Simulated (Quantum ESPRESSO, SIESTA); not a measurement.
# zincblende CdTe: electronic free energy of the static lattice less the lowest against volume, fitted and tested on a withheld row

System: zincblende CdTe, 1 Cd and 1 Te in the cell, space group F-43m.

Method: Kohn-Sham DFT, PBEsol, GBRV 1.5 ultrasoft pseudopotentials, plane waves (Quantum ESPRESSO 7.5). Settings shared by all rows: setting pp gbrv-pbesol-1.5, setting xc PBEsol, setting ecut 45, setting ecutrho 270, setting stress on, setting alpha 0.7, setting mix plain, setting width 0.01, setting sym 1, setting ε 1.00e-8, setting k (6, 6, 6), 6×6×6 k-mesh.

Each row is one run; the cell is scaled evenly and the fractional positions agree within 0.0002.

Results; the value marked ? is withheld (times on 2 MPI ranks of Arm Neoverse N1, shared host):

| volume (Å³/atom) | electronic free energy of the static lattice less the lowest (meV/atom) | time |
| --- | --- | --- |
| 33.515 | 2.95 | 14 s |
| 34.244 | 0.00 | 15 s |
| 34.972 | 1.17 | 15 s |
| 35.701 | 6.00 | 15 s |
| 36.429 | 14.04 | 15 s |
| 37.158 | 24.91 | 13 s |
| 37.886 | 38.27 | 16 s |
| 38.615 | 53.86 | 15 s |
| 39.344 | ? | 16 s |

Q: What electronic free energy of the static lattice less the lowest should the row at volume = 39.344 Å³/atom hold? Fit a suitable law to the other rows.

**Law.** Energy against volume follows the Birch–Murnaghan form, which is a polynomial in the Eulerian strain: third order, a cubic in t = (V/36.429)^(−2/3) − 1. In symbols, E = c0 + c1 t + c2 t² + c3 t³, with electronic free energy of the static lattice less the lowest in meV/atom.

**Fit.** Least squares on 8 rows gives c0 = 14.0324, c1 = -713.556, c2 = 8857.85 and c3 = 4098.93.

| volume (Å³/atom) | t | computed | fit | computed − fit |
| --- | --- | --- | --- | --- |
| 33.515 | 0.057155 | 2.95 | 2.950 | 0.000 |
| 34.244 | 0.042098 | 0.00 | -0.003 | 0.003 |
| 34.972 | 0.027585 | 1.17 | 1.175 | -0.005 |
| 35.701 | 0.013549 | 6.00 | 6.001 | -0.001 |
| 36.429 | 0 | 14.04 | 14.032 | 0.008 |
| 37.158 | -0.013122 | 24.91 | 24.912 | -0.002 |
| 37.886 | -0.025806 | 38.27 | 38.274 | -0.004 |
| 38.615 | -0.038105 | 53.86 | 53.858 | 0.002 |

The slope vanishes at t = 0.03921, so the minimum lies at V = 36.429 × (1 + t)^(−3/2) = 34.39 Å³/atom. There B = V d²E/dV² = (4/9)(1 + t)² (d²E/dt²) / V = 41.8 GPa.

**Prediction.** At volume = 39.344 Å³/atom, t = -0.050024, so the law predicts 71.381 meV/atom. The computed value is 71.38 meV/atom, within one unit of its last digit of the prediction. The row lies beyond the fitted rows, so this is an extrapolation. The miss is of the size of the rounding of the printed values.

[Hosts, paths, dates, database ids (printed as entryN), source tags and the programs' standing remarks are cut or masked in the printed files.]
